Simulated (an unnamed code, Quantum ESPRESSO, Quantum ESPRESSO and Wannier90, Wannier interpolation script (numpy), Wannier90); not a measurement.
# 2H PdS2 monolayer: intrinsic spin Hall effect

How well does 2H PdS2 monolayer turn a charge current into a spin current?

Program: Quantum ESPRESSO and Wannier90. Level of theory: PBE, plane waves, spinors with spin–orbit coupling; Wannier interpolation. Results are calculated unless marked as measured.

This is a report of a sequence of runs, with most program output left out.

In doubt: a PseudoDojo file used here is known to give poor structures and forces (steps 4, 5, 6, 7, 8, 9, 10), which bears on pressures, cells, forces and phonons.

### 1. The structure

The cell holds 3 atoms: 1 Pd and 2 S. Its edges and angles: a = 3.109 Å, b = 3.109 Å, c = 16.160 Å, α = 90.0°, β = 90.0°, γ = 120.0°. own sheet built from covalent radii, 13 A of vacuum; start for a relaxation. Vacuum lies along c.

As a file:

```cif
data_structure
_symmetry_space_group_name_H-M 'P 1'
_symmetry_Int_Tables_number 1
_cell_length_a 3.1086
_cell_length_b 3.1086
_cell_length_c 16.1600
_cell_angle_alpha 90.000
_cell_angle_beta 90.000
_cell_angle_gamma 120.000
_cell_volume 135.24
loop_
_atom_site_label
_atom_site_type_symbol
_atom_site_fract_x
_atom_site_fract_y
_atom_site_fract_z
_atom_site_occupancy
Pd1 Pd 0.00000 0.00000 0.50000 1
S2 S 0.33333 0.66667 0.59778 1
S3 S 0.33333 0.66667 0.40222 1
```

 

### 2. Coarse relaxation

The built sheet is only a guess, so atoms and in-plane cell are relaxed first, cheaply: no spin–orbit coupling and a coarse mesh. The height of the cell is held.

input.yaml

```yaml
crystal:
  lattice:
    - [3.10856, 0.0, 0.0]
    - [-1.55428, 2.692092, 0.0]
    - [0.0, 0.0, 16.16]
  atoms:
    - { symbol: Pd, position: [0.0, 0.0, 0.5] }
    - { symbol: S, position: [0.33333333, 0.66666667, 0.59777989] }
    - { symbol: S, position: [0.33333333, 0.66666667, 0.40222011] }
kpoints:
  mp_grid: { grid: [6, 6, 1] }
scf:
  occupations: { method: fermi_dirac, width: 0.05 }
  max_iter: 100
hamiltonian:
  xc: pbe
relax:
  adjacent_minimum: "off"
  f_tol: 0.05
  max_steps: 40
  cell: { fix: [c, alpha, beta] }
```

Command:

```sh
dft run input.yaml --threads 4 --pin off --max-ram 10240MiB --backend cpu --events-out ev --progress --plain --runs-dir out
```

Elapsed: 7.5 s, on 4 threads of Intel Xeon Platinum 8488C (Sapphire Rapids), shared host; peak memory 0.51 GiB; 25 s of CPU time.

Relaxation path:

```csv
step,energy less that of the first step (eV),largest force component (eV/Å),pressure (GPa),volume (Å³)
1,0.0000,0.6225,4.35,135.24
2,-0.2567,0.1872,0.79,148.53
3,-0.3728,0.2180,-0.13,162.63
4,-0.3977,0.0960,-0.12,170.47
5,-0.4036,0.0647,-0.02,174.01
6,-0.5014,0.4427,-0.10,189.35
7,-0.4178,2.2549,0.83,205.28
8,-0.5275,0.7635,-1.06,196.92
9,-0.5592,0.0715,-1.06,204.81
10,-0.5824,0.0334,0.01,198.70
11,-0.5826,0.0032,-0.09,199.09
12*,-0.7618,0.0063,1.20,199.09
13,-0.8242,0.0154,0.52,206.86
14,-0.8397,0.1210,0.13,213.31
15,-0.8399,0.0853,-0.07,213.78
16,-0.8402,0.0016,0.01,213.68
17*,-0.8408,0.0013,0.00,213.68
```

Relaxation steps marked * repeat the geometry before them on a plane-wave basis chosen anew for their cell, so energy and pressure can jump there. Relaxation step 7 was tried and not accepted.

Forces are held to the 12 operations that the run works with; a distortion that breaks them can't arise in this run.

| cell as run | before | after | change |
| --- | --- | --- | --- |
| a (Å) | 3.109 | 3.907 | +25.7 % |
| b (Å) | 3.109 | 3.907 | +25.7 % |

The atoms that moved most (Å, along periodic axes as changes of fractional coordinates times the final cell, across vacuum about the mean position):

| atom | dx | dy | dz | length |
| --- | --- | --- | --- | --- |
| S3 | 0.000 | 0.000 | 0.539 | 0.539 |
| S2 | 0.000 | 0.000 | -0.539 | 0.539 |

Final coordinates:

```
Pd S
1.0
     3.90749    0.00000    0.00000
    -1.95374    3.38398    0.00000
     0.00000    0.00000   16.16000
Pd S
1 2
Cartesian
  0.0000 0.0000 8.0800
  0.0000 2.2560 9.1207
  0.0000 2.2560 7.0393
```

### 3. Relaxation

A finer mesh and a tighter force limit finish the relaxation; a new start also renews the basis for the changed cell.

input.yaml

```yaml
crystal:
  lattice:
    - [3.9074872616, 0.0, 0.0]
    - [-1.9537436308, 3.3839832335, 0.0]
    - [0.0, 0.0, 16.16]
  atoms:
    - { symbol: Pd, position: [0.0, 0.0, 0.5] }
    - { symbol: S, position: [0.3333333333, 0.6666666667, 0.5643970048] }
    - { symbol: S, position: [0.3333333333, 0.6666666667, 0.4356029952] }
kpoints:
  mp_grid: { grid: [7, 7, 1] }
scf:
  occupations: { method: fermi_dirac, width: 0.05 }
  max_iter: 100
hamiltonian:
  xc: pbe
relax:
  adjacent_minimum: "off"
  f_tol: 0.01
  max_steps: 60
  cell: { fix: [c, alpha, beta] }
```

Run time: 1.2 s. Hardware: 4 threads; peak memory 0.51 GiB.

Little changed from the start: no atom moved by 0.005 Å and no cell edge by 0.1 %.

The relaxations use PAW potentials, the runs below norm-conserving ones.

### 4. The state with spin–orbit coupling

A spin Hall current needs spin–orbit coupling here, so the states are spinors from the start. The run fixes the density and the energy scale for the windows of the Wannier step.

scf.in

```
&control
  calculation = 'scf', prefix = 'w', outdir = './tmp', pseudo_dir = './pseudo'
/
&system
  ibrav = 0, nat = 3, ntyp = 2
  ecutwfc = 70
  occupations = 'smearing', smearing = 'fd', degauss = 0.003675
  nbnd = 39
  noncolin = .true., lspinorb = .true.
/
&electrons
  conv_thr = 1e-09, mixing_beta = 0.4, mixing_mode = 'local-TF', electron_maxstep = 100
/
CELL_PARAMETERS angstrom
 3.90748726 0.00000000 0.00000000
 -1.95374363 3.38398323 0.00000000
 0.00000000 0.00000000 16.16000000
ATOMIC_SPECIES
 Pd 1.0 Pd.upf
 S 1.0 S.upf
ATOMIC_POSITIONS crystal
 Pd 0.00000000 -0.00000000 0.50000000
 S 0.33333333 0.66666667 0.56439700
 S 0.33333333 0.66666667 0.43560300
K_POINTS automatic
 8 8 1 0 0 0
```

Command:

```sh
OMP_NUM_THREADS=1 mpirun -n 4 pw.x -nk 4 -in scf.in > scf.out
```

This step gave:

```yaml
fermi_energy: -0.3608 eV
```

The run, held to time reversal, converged; its Fermi energy lies at -0.36 eV on this program's zero.

### 5. States along a path

A path that lies mostly off the mesh serves as the test of the interpolation.

bands.in

```
&control
  calculation = 'bands', prefix = 'w', outdir = './tmp', pseudo_dir = './pseudo', verbosity = 'low'
/
&system
  ibrav = 0, nat = 3, ntyp = 2
  ecutwfc = 70
  occupations = 'smearing', smearing = 'fd', degauss = 0.003675
  nbnd = 39
  noncolin = .true., lspinorb = .true.
/
&electrons
  conv_thr = 1e-09, mixing_beta = 0.4, mixing_mode = 'local-TF', electron_maxstep = 100, diago_full_acc = .true.
/
CELL_PARAMETERS angstrom
 3.90748726 0.00000000 0.00000000
 -1.95374363 3.38398323 0.00000000
 0.00000000 0.00000000 16.16000000
ATOMIC_SPECIES
 Pd 1.0 Pd.upf
 S 1.0 S.upf
ATOMIC_POSITIONS crystal
 Pd 0.00000000 -0.00000000 0.50000000
 S 0.33333333 0.66666667 0.56439700
 S 0.33333333 0.66666667 0.43560300
K_POINTS crystal_b
4
 0.00000000 0.00000000 0.00000000 10
 0.50000000 0.00000000 0.00000000 10
 0.33333333 0.33333333 0.00000000 10
 0.00000000 0.00000000 0.00000000 10
```

Command:

```sh
OMP_NUM_THREADS=1 mpirun -n 4 pw.x -nk 4 -in bands.in > bands.out
```

### 6. States on the Wannier mesh

This interface needs every point of a uniform mesh, without symmetry, and many empty states for the outer window.

nscf.in

```
&control
  calculation = 'nscf', prefix = 'w', outdir = './tmp', pseudo_dir = './pseudo', verbosity = 'low'
/
&system
  ibrav = 0, nat = 3, ntyp = 2
  ecutwfc = 70
  occupations = 'smearing', smearing = 'fd', degauss = 0.003675
  nbnd = 102
  noncolin = .true., lspinorb = .true.
  nosym = .true., noinv = .true.
/
&electrons
  conv_thr = 1e-09, mixing_beta = 0.4, mixing_mode = 'local-TF', electron_maxstep = 100, diago_full_acc = .true.
/
CELL_PARAMETERS angstrom
 3.90748726 0.00000000 0.00000000
 -1.95374363 3.38398323 0.00000000
 0.00000000 0.00000000 16.16000000
ATOMIC_SPECIES
 Pd 1.0 Pd.upf
 S 1.0 S.upf
ATOMIC_POSITIONS crystal
 Pd 0.00000000 -0.00000000 0.50000000
 S 0.33333333 0.66666667 0.56439700
 S 0.33333333 0.66666667 0.43560300
K_POINTS crystal
16
 0.0000000000 0.0000000000 0.0000000000 0.06250000
 0.0000000000 0.2500000000 0.0000000000 0.06250000
 0.0000000000 0.5000000000 0.0000000000 0.06250000
 ... (the rest of the uniform mesh)
```

Command:

```sh
OMP_NUM_THREADS=1 mpirun -n 4 pw.x -nk 4 -in nscf.in > nscf.out
```

### 7. Overlaps, projections and spin matrices

Overlaps between neighbouring points give spreads and the position operator; the spin matrices serve the spin current.

pw2wan.in

```
&inputpp
  outdir = './tmp', prefix = 'w', seedname = 'w'
  write_mmn = .true., write_amn = .true., write_spn = .true., spn_formatted = .true.
/
```

Command:

```sh
OMP_NUM_THREADS=1 mpirun -n 4 pw2wannier90.x -in pw2wan.in > pw2wannier90.out
```

### 8. Wannier90

The subspace is chosen for smoothness across the zone with the frozen states kept; with no localisation steps the functions are the projections of the trial orbitals on that subspace.

w.win

```
num_wann = 28
num_bands = 94
exclude_bands = 1-8
dis_win_max = 16.87
dis_froz_max = 1.02
dis_num_iter = 100
dis_conv_tol = 1e-7
dis_mix_ratio = 0.8
num_iter = 0
conv_tol = 1e-6
conv_window = 4
num_print_cycles = 50
guiding_centres = true
spinors = true
spn_formatted = true
write_u_matrices = true
begin projections
f=0.000000,-0.000000,0.500000:s;d
f=0.333333,0.666667,0.564397:s;p
f=0.333333,0.666667,0.435603:s;p
end projections
begin unit_cell_cart
ang
 3.90748726 0.00000000 0.00000000
 -1.95374363 3.38398323 0.00000000
 0.00000000 0.00000000 16.16000000
end unit_cell_cart
begin atoms_frac
Pd 0.00000000 -0.00000000 0.50000000
S 0.33333333 0.66666667 0.56439700
S 0.33333333 0.66666667 0.43560300
end atoms_frac
mp_grid = 4 4 1
begin kpoints
 0.0000000000 0.0000000000 0.0000000000
 0.0000000000 0.2500000000 0.0000000000
 0.0000000000 0.5000000000 0.0000000000
 ... (the rest of the uniform mesh)
end kpoints
```

Command:

```sh
OMP_NUM_THREADS=1 mpirun -n 4 wannier90.x w > wannier90.out
```

Numbers from this step:

- gauge-invariant spread: 26.43 Å²
- diagonal spread: 0.02102 Å²
- off-diagonal spread: 8.851 Å²
- total spread: 35.30 Å²

### 9. Check of the interpolation

Before any sum the model is held against the path.

w.win

```
(the same file with)
geninterp = true
```

Command:

```sh
OMP_NUM_THREADS=1 postw90.x w > geninterp.out
```

Wannier model against the run's bands. The electronic bands at the labelled points (eV, zero at the Fermi level; # counts the bands kept):

| point | #13 | #14 | #15 | #16 | #17 | #18 | #19 | #20 |
| --- | --- | --- | --- | --- | --- | --- | --- | --- |
| Γ | -0.12 | -0.12 | -0.02 | -0.02 | 0.02 | 0.02 | 1.03 | 1.03 |
| halfway | -1.10 | -1.10 | -1.00 | -1.00 | 0.35 | 0.35 | 2.09 | 2.09 |
| M | -2.04 | -2.04 | -1.62 | -1.62 | 0.71 | 0.71 | 2.64 | 2.64 |
| halfway | -2.18 | -1.95 | -1.90 | -1.84 | 0.59 | 0.65 | 2.60 | 2.62 |
| K | -2.62 | -2.54 | -2.22 | -1.85 | 0.53 | 0.61 | 2.56 | 2.59 |
| halfway | -1.52 | -1.25 | -1.25 | -1.20 | 0.36 | 0.41 | 2.27 | 2.28 |
| Γ | -0.12 | -0.12 | -0.02 | -0.02 | 0.02 | 0.02 | 1.03 | 1.03 |

The same for DFT:

```csv
point,#13,#14,#15,#16,#17,#18,#19,#20
Γ,-0.12,-0.12,-0.02,-0.02,0.02,0.02,1.03,1.03
M,-2.04,-2.04,-1.62,-1.62,0.71,0.71,2.16,2.16
K,-2.61,-2.53,-2.23,-1.85,0.52,0.60,2.26,2.28
Γ,-0.12,-0.12,-0.02,-0.02,0.02,0.02,1.03,1.03
```

This step gave:

```
miss along the path near the Fermi energy, r.m.s.  : 0.0503 eV
miss along the path near the Fermi energy, largest : 0.3799 eV
```

### 10. Sums over the zone

The spin Berry curvature peaks sharply where spin–orbit coupling splits states near the Fermi energy, so the sum is repeated on finer meshes, and a temperature smooths the occupation step.

A script takes Wannier90's subspace and gauge as they are, with no iterations of its own, and reads the exact spin matrices. Pairs of states closer than 0.02 eV are damped in the spin and orbital sums (the key broadening serves the optics alone). Meshes are rounded to multiples of the Wannier mesh, and the results are averaged over the point group, which imposes its zeros and equalities. The cell holds 16.2 Å along the normal, vacuum included. Logs give S/cm of that cell; tables and results give the sheet's conductance, and components with a current or field along the normal have no meaning.

berry.in

```
seed = w
model = wannier90
reduce_mesh = true
fermi_energy = -0.31819
temperature = 300
threads = 4
meshes = 48 48 1  104 104 1  156 156 1
outer_window = -17.2 16.87
frozen_window = -17.2 1.02
broadening = 0.05
plane = -0.5 -0.5 -0.0  1 0 0  0 1 0
plane_points = 61
```

Command:

```sh
python berry.py berry.in
```

Run time: 4.2 s. Hardware: 4 threads; peak memory 0.14 GiB; 9.8 s of CPU time.

The model misses the run's bands near the Fermi energy by more than 50 meV r.m.s. or 400 meV, so its sums are not taken as properties.

This step gave:

```yaml
least_singular_value_of_the_projections: 0.3746
miss_along_the_path_near_the_fermi_energy_r_m_s: 0.0503 eV
miss_along_the_path_near_the_fermi_energy_largest: 0.3799 eV
```

### 11. What came out

- Hall conductivities: none obtained

**Reading.** No Hall value is taken from this chain: the model missed its limits, as told above.

[Logs and program files are shortened in this print: banners, set-up blocks, solver, clock and traceback lines can be left out without a mark of their own.]

[Logs are printed without paths, hosts, clocks, repeated set-up lines and the standing remarks that a program may print on its own settings, such as how far it seeks lower states.]

[Hosts, paths, dates, database ids (printed as entryN), source tags and the programs' standing remarks are cut or masked in the printed files.]

[Where a cell is said to come from a database of computed structures, the database is the Materials Project.]

[Lattice constants of own cells that a recipe calls measured were typed without a cited source.]

[This study's Quantum ESPRESSO runs used version 7.5.]
